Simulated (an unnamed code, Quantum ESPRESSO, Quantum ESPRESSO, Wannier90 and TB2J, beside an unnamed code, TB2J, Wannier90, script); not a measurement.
**TB2J couplings of 1 ML Fe on Ir(001), 1 substrate layers against the force theorem without a model**

How far can couplings from a Wannier model of 1 ML Fe on Ir(001), 1 substrate layers be trusted?

Calculated with Quantum ESPRESSO, Wannier90 and TB2J, beside the unnamed code; PBE, plane waves, collinear spins.

This account leaves out most program logs.

In doubt: couplings from runs with rigid moments are approximate, which would bear on exchange couplings and what follows from them.

## (1) Set-up

The cell holds 2 atoms: 1 Ir and 1 Fe. Cell: a = 2.709 Å, b = 2.709 Å, c = 15.779 Å, α = 90.0°, β = 90.0°, γ = 90.0°. pseudomorphic film on a typed substrate lattice, hard-sphere layer spacings, unrelaxed, 14 A of vacuum. Vacuum lies along c.

 

## (2) The magnetic state

Isotropic couplings come from the two spin channels of a collinear state, so this run has no spin–orbit coupling. It also sets the energy scale for the windows.

Starting order: parallel moments.

Contents of scf.in:

```
&control
  calculation = 'scf', prefix = 'w', outdir = './tmp', pseudo_dir = './pseudo'
/
&system
  ibrav = 0, nat = 2, ntyp = 2
  ecutwfc = 77
  occupations = 'smearing', smearing = 'gauss', degauss = 0.009996
  nbnd = 29
  nspin = 2
  starting_magnetization(2) = 0.262
/
&electrons
  conv_thr = 1e-09, mixing_beta = 0.7, mixing_mode = 'plain', electron_maxstep = 100
/
CELL_PARAMETERS angstrom
 2.70906800 0.00000000 0.00000000
 0.00000000 2.70906800 0.00000000
 0.00000000 0.00000000 15.77940000
ATOMIC_SPECIES
 Ir 1.0 Ir.upf
 Fe 1.0 Fe.upf
ATOMIC_POSITIONS crystal
 Ir 0.00000000 0.00000000 0.44361600
 Fe 0.50000000 0.50000000 0.55638400
K_POINTS automatic
 8 8 1 0 0 0
```

Command:

```console
$ OMP_NUM_THREADS=1 mpirun -n 2 pw.x -nk 2 -in scf.in > scf.out
```

Numbers from this step:

```
Fermi energy           : 1.276 eV
magnetization          : 3.17 μB
absolute magnetization : 3.4 μB
```

Spin moment in the sphere by atom:

```
atom  spin moment in the sphere (μB)
 Ir1                            0.11
 Fe2                            2.98
```

The run ends ferromagnetic, in the typed pattern.

## (3) Non-self-consistent run

This interface needs every point of a uniform mesh, without symmetry, and many empty states for the outer window.

Contents of nscf.in:

```
&control
  calculation = 'nscf', prefix = 'w', outdir = './tmp', pseudo_dir = './pseudo', verbosity = 'low'
/
&system
  ibrav = 0, nat = 2, ntyp = 2
  ecutwfc = 77
  occupations = 'smearing', smearing = 'gauss', degauss = 0.009996
  nbnd = 89
  nspin = 2
  starting_magnetization(2) = 0.262
  nosym = .true., noinv = .true.
/
&electrons
  conv_thr = 1e-09, mixing_beta = 0.7, mixing_mode = 'plain', electron_maxstep = 100, diago_full_acc = .true.
/
CELL_PARAMETERS angstrom
 2.70906800 0.00000000 0.00000000
 0.00000000 2.70906800 0.00000000
 0.00000000 0.00000000 15.77940000
ATOMIC_SPECIES
 Ir 1.0 Ir.upf
 Fe 1.0 Fe.upf
ATOMIC_POSITIONS crystal
 Ir 0.00000000 0.00000000 0.44361600
 Fe 0.50000000 0.50000000 0.55638400
K_POINTS crystal
25
 0.0000000000 0.0000000000 0.0000000000 0.04000000
 0.0000000000 0.2000000000 0.0000000000 0.04000000
 0.0000000000 0.4000000000 0.0000000000 0.04000000
 ... (the rest of the uniform mesh)
```

Command:

```console
$ OMP_NUM_THREADS=1 mpirun -n 2 pw.x -nk 2 -in nscf.in > nscf.out
```

## (4) The interface to Wannier90, spin up

Overlaps and projections are written for Wannier90; the same call with spin_component = 'down' serves the other channel.

Contents of pw2wan.in:

```
&inputpp
  outdir = './tmp', prefix = 'w', seedname = 'w_up'
  write_mmn = .true., write_amn = .true., spin_component = 'up'
/
```

Command:

```console
$ OMP_NUM_THREADS=1 mpirun -n 2 pw2wannier90.x -in pw2wan.in > pw2wannier90_up.out
```

## (5) Wannier90, spin up

The subspace is chosen for smoothness across the zone with the frozen states kept; with no localisation steps the functions are the projections of the trial orbitals on that subspace.

Contents of w_up.win:

```
num_wann = 18
num_bands = 81
exclude_bands = 1-8
dis_win_max = 41.42
dis_froz_max = 4.28
dis_num_iter = 200
dis_conv_tol = 1e-7
dis_mix_ratio = 0.8
num_iter = 0
conv_tol = 1e-6
conv_window = 4
num_print_cycles = 50
guiding_centres = true
write_hr = true
write_xyz = true
begin projections
f=0.000000,0.000000,0.443616:s;p;d
f=0.500000,0.500000,0.556384:s;p;d
end projections
begin unit_cell_cart
ang
 2.70906800 0.00000000 0.00000000
 0.00000000 2.70906800 0.00000000
 0.00000000 0.00000000 15.77940000
end unit_cell_cart
begin atoms_frac
Ir 0.00000000 0.00000000 0.44361600
Fe 0.50000000 0.50000000 0.55638400
end atoms_frac
mp_grid = 5 5 1
begin kpoints
 0.0000000000 0.0000000000 0.0000000000
 0.0000000000 0.2000000000 0.0000000000
 0.0000000000 0.4000000000 0.0000000000
 ... (the rest of the uniform mesh)
end kpoints
```

Command:

```console
$ OMP_NUM_THREADS=1 mpirun -n 2 wannier90.x w_up > wannier90_up.out
```

Wannier90's subspace iteration was stopped at its cap, which is common practice; the check of the interpolation is the first test of the model.

This step gave:

| Item | Value |
| --- | --- |
| gauge-invariant spread | 13.62 Å² |
| diagonal spread | 0.03358 Å² |
| off-diagonal spread | 10.17 Å² |
| total spread | 23.83 Å² |

Interpolated by postw90 (geninterp) along a path through the zone, the model misses the run's bands near the Fermi energy by 23 meV r.m.s. (130 meV at most).

## (6) Wannier90, spin down

w_dn.win is the same file as w_up.win; the overlaps are those of the other spin channel.

Command:

```console
$ OMP_NUM_THREADS=1 mpirun -n 2 wannier90.x w_dn > wannier90_dn.out
```

Wannier90's subspace iteration was stopped at its cap, which is common practice; the check of the interpolation is the first test of the model.

Read from the output:

```yaml
gauge_invariant_spread: 14.05 Å²
diagonal_spread: 0.04151 Å²
off_diagonal_spread: 10.44 Å²
total_spread: 24.53 Å²
```

Interpolated by postw90 (geninterp) along a path through the zone, the model misses the run's bands near the Fermi energy by 12 meV r.m.s. (82 meV at most).

## (7) Couplings by TB2J, mesh 5×5×1

TB2J builds Green's functions from the two spin models and rotates the on-site exchange splitting of each magnetic atom.

Command:

```console
$ OMP_NUM_THREADS=1 wann2J.py --posfile POSCAR --efermi 1.2756 --kmesh 5 5 1 --elements Fe --prefix_up w_up --prefix_down w_dn --emin -8.9 --nz 60 --rcut 8 --np 1 --output_path TB2J_results > tb2j.out
```

exchange.out, its first lines:

```text
==========================================================================================
Information:
Exchange parameters generated by TB2J 0.9.22
 Input from collinear Wannier90 data.
 Tight binding data from ./.
 Prefix of wannier function files:w_up and w_dn.
Warning: Please check if the noise level of Wannier function Hamiltonian to make sure it is much smaller than the exchange values.

Wannier90 WS interpolation: global ndegen Wigner-Seitz weights (scheme 1).

==========================================================================================
Cell (Angstrom):
2.70906800  0.00000000  0.00000000
0.00000000  2.70906800  0.00000000
0.00000000  0.00000000  15.77940000

==========================================================================================
Atoms:
(Note: charge and magmoms only count the wannier functions.)
Atom number        x             y             z       w_charge  w_magmom
Ir1             0.00000000    0.00000000    6.99999431    8.7867    0.1591
Fe1             1.35453400    1.35453400    8.77940569    8.1989    2.8413
Total                                                    16.9856    3.0004

==========================================================================================
Orbitals used in decomposition:
The name of the orbitals for the decomposition:
Fe1 : ['orb_1', 'orb_2', 'orb_3', 'orb_4', 'orb_5', 'orb_6', 'orb_7', 'orb_8', 'orb_9']

==========================================================================================
Exchange:
    i      j          R        J_iso(meV)          vector          distance(A)
----------------------------------------------------------------------------------------
   Fe1   Fe1   (  0,   1,   0) -5.8189   ( 0.000,  2.709,  0.000)  2.709
J_iso: -5.8189
Combined J tensor (meV) [J = Jiso*I + DMI_antisymmetric + Jani_symmetric]:
[[-5.819  0.     0.   ]
 [ 0.    -5.819  0.   ]
 [ 0.     0.    -5.819]]
----------------------------------------------------------------------------------------
   Fe1   Fe1   (  1,   0,   0) -5.8189   ( 2.709,  0.000,  0.000)  2.709
J_iso: -5.8189
Combined J tensor (meV) [J = Jiso*I + DMI_antisymmetric + Jani_symmetric]:
[[-5.819  0.     0.   ]
 [ 0.    -5.819  0.   ]
 [ 0.     0.    -5.819]]
----------------------------------------------------------------------------------------
   Fe1   Fe1   ( -1,   0,   0) -5.8189   (-2.709,  0.000,  0.000)  2.709
J_iso: -5.8189
Combined J tensor (meV) [J = Jiso*I + DMI_antisymmetric + Jani_symmetric]:
[[-5.819  0.     0.   ]
 [ 0.    -5.819  0.   ]
 [ 0.     0.    -5.819]]
----------------------------------------------------------------------------------------
   Fe1   Fe1   (  0,  -1,   0) -5.8189   ( 0.000, -2.709,  0.000)  2.709
J_iso: -5.8189
Combined J tensor (meV) [J = Jiso*I + DMI_antisymmetric + Jani_symmetric]:
[[-5.819  0.     0.   ]
 [ 0.    -5.819  0.   ]
 [ 0.     0.    -5.819]]
```

## (8) Couplings by TB2J, mesh 9×9×1

A finer mesh tests the convergence of the sums.

Command:

```console
$ OMP_NUM_THREADS=1 wann2J.py --posfile POSCAR --efermi 1.2756 --kmesh 9 9 1 --elements Fe --prefix_up w_up --prefix_down w_dn --emin -8.9 --nz 60 --rcut 8 --np 1 --output_path TB2J_results > tb2j.out
```

From the coarser to the finer mesh the mean of the nearest shell goes from -5.82 to -7.44 meV, so these sums are not converged.

## (9) The force theorem without a model

The same theorem can be summed over the plane-wave states with the whole exchange field, which needs no model and serves as the reference.

Contents of input.yaml:

```yaml
crystal:
  lattice:
    - [2.709068, 0.0, 0.0]
    - [0.0, 2.709068, 0.0]
    - [0.0, 0.0, 15.7794]
  atoms:
    - { symbol: Ir, position: [0.0, 0.0, 0.443616] }
    - { symbol: Fe, position: [0.5, 0.5, 0.556384], spin: 2.8 }
magnetization:
  spin_polarized: true
kpoints:
  mp_grid: { grid: [8, 8, 1] }
scf:
  occupations: { method: fermi_dirac, width: 0.1 }
  max_iter: 120
hamiltonian:
  xc: pbe
output:
  eigenstates:
    nscf_kmesh: { grid: [9, 9, 1] }
    top_band: c49
    exchange_couplings: { magnetic: [{ species: Fe }], moments: rigid }
```

Command:

```console
$ dft run input.yaml --threads 2 --pin off --max-ram 5120MiB --backend cpu --events-out ev --progress --plain --runs-dir out
```

It took 19 s on 2 threads; peak memory 0.49 GiB; 37 s of CPU time.

Both sets by shell (meV; means, or a range where the pairs of a shell differ clearly):

```
 pair  distance (Å)  pairs            TB2J  without a model
Fe-Fe         2.709      4           -7.44            -15.0
Fe-Fe         3.831      4  0.715 to 0.772             2.68
Fe-Fe         5.418      4          -0.459            0.404
Fe-Fe         6.058      8           -1.08           -0.976
```

## (10) Outcome

```yaml
j_of_fe_fe_at_2p709_a_tb2j: -7.44 meV
j_of_fe_fe_at_2p709_a_without_a_model: -15.0 meV
r_m_s_difference_over_the_listed_pairs: 51 % of the reference
```

For the strongest shell of the reference, Fe-Fe at 2.709 Å, TB2J gives -7.44 meV and the sum without a model -15.0 meV; over all listed pairs the two differ by 51 % of the reference (r.m.s.). The TB2J set misses by more than a quarter, so it isn't confirmed. TB2J takes the on-site part of the exchange splitting and leaves out spin-dependent hoppings, so its couplings hang on the Wannier functions; known faults of TB2J with misplaced Wannier centres can add to a miss. The reference is free of that choice, but its convergence in the mesh wasn't tested. Potentials (norm-conserving and PAW), meshes and smearings (0.136 and 0.1 eV) differ too, and the largest site moments are 2.98 and 2.88 μB. Summed over the listed shells with the signs of this state, the reference couplings are negative, so they speak against it. Both rotate rigid moments at a frozen potential, which can miss size and sign. The typed state was kept; it was not shown to be the lowest, and a real sample may order otherwise.

[Logs and program files are shortened in this print: banners, set-up blocks, solver, clock and traceback lines can be left out without a mark of their own.]

[Logs are printed without paths, hosts, clocks, repeated set-up lines and the standing remarks that a program may print on its own settings, such as how far it seeks lower states.]

[Hosts, paths, dates, database ids (printed as entryN), source tags and the programs' standing remarks are cut or masked in the printed files.]

[Where a cell is said to come from a database of computed structures, the database is the Materials Project.]

[Lattice constants of own cells that a recipe calls measured were typed without a cited source.]

[This study's Quantum ESPRESSO runs used version 7.5.]
